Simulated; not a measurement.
# Calculated records

```
Simulated STM of Fe(100)-(2x1)-In, bridge site
1.0
     5.74000    0.00000    0.00000
     0.00000    2.87000    0.00000
     0.00000    0.00000   25.13764
Fe In
10 1
Direct
  0.00000 0.00000 0.33814
  0.50000 0.00000 0.33814
  0.25000 0.50000 0.39522
  0.75000 0.50000 0.39522
  0.00284 0.00000 0.45173
  0.49716 0.00000 0.45173
  0.25000 0.50000 0.50989
  0.75000 0.50000 0.50697
  0.98551 0.00000 0.56226
  0.51449 0.00000 0.56226
  0.25000 0.00000 0.65470
# method: plane-wave DFT, PBE, built-in PAW; Tersoff-Hamann images (and 3 further levels or steps)
# program: unnamed code
# settings of one run: cutoff 420 eV, 10×20×1 k-mesh, Fermi-Dirac occupations, smearing width 0.05 eV, collinear spin, surface Fe(100)-(2x1)-In, bridge site, biases (-0.05, -0.4, -1.2, 0.05, 0.4, 1.2) V, heights (3, 5) Å, PAW set soft 2, starting moments 2.5 2.5 2.5 2.5 2.5 2.5 2.5 2.5 2.5 2.5 0 μB
# cost: 6 runs, 1.6 h in all on 4 threads of Arm Neoverse V1, shared host (the runs of this entry)
# notes: The run is spin-polarised, with a total moment of 25.88 μB a cell (absolute 27.29). The program’s warnings: moment headroom below auto and xc potential rough in thin density. Windows of 0.1 eV or less hold few states of the mesh, so their images are sensitive to sampling. The in-plane cell was held at the value typed in, not relaxed. Spin-orbit coupling is left out, which matters for the bands of elements this heavy.
# work function: 4.07 eV
# filled states, sample bias -0.05 V, setpoint the mean density at 3 Å: corrugation 1.7 Å, highest over In
# filled states, sample bias -0.05 V, setpoint the mean density at 5 Å: corrugation 0.58 Å, highest over In
# filled states, sample bias -0.4 V, setpoint the mean density at 3 Å: corrugation 1.3 Å, highest over In
# filled states, sample bias -0.4 V, setpoint the mean density at 5 Å: corrugation 0.55 Å, highest over In
# filled states, sample bias -1.2 V, setpoint the mean density at 3 Å: corrugation 1.2 Å, highest over In
# filled states, sample bias -1.2 V, setpoint the mean density at 5 Å: corrugation 0.53 Å, highest over In
# empty states, sample bias +0.05 V, setpoint the mean density at 3 Å: corrugation 1.8 Å, highest over In
# empty states, sample bias +0.05 V, setpoint the mean density at 5 Å: corrugation 0.54 Å, highest over In
# empty states, sample bias +0.4 V, setpoint the mean density at 3 Å: corrugation 1.3 Å, highest over In
# empty states, sample bias +0.4 V, setpoint the mean density at 5 Å: corrugation 0.47 Å, highest over In
# empty states, sample bias +1.2 V, setpoint the mean density at 3 Å: corrugation 1.3 Å, highest over In
# empty states, sample bias +1.2 V, setpoint the mean density at 5 Å: corrugation 0.50 Å, highest over In
```

[Logs are printed without paths, hosts, clocks, repeated set-up lines and the standing remarks that a program may print on its own settings, such as how far it seeks lower states.]

[Hosts, paths, dates, database ids (printed as entryN), source tags and the programs' standing remarks are cut or masked in the printed files.]
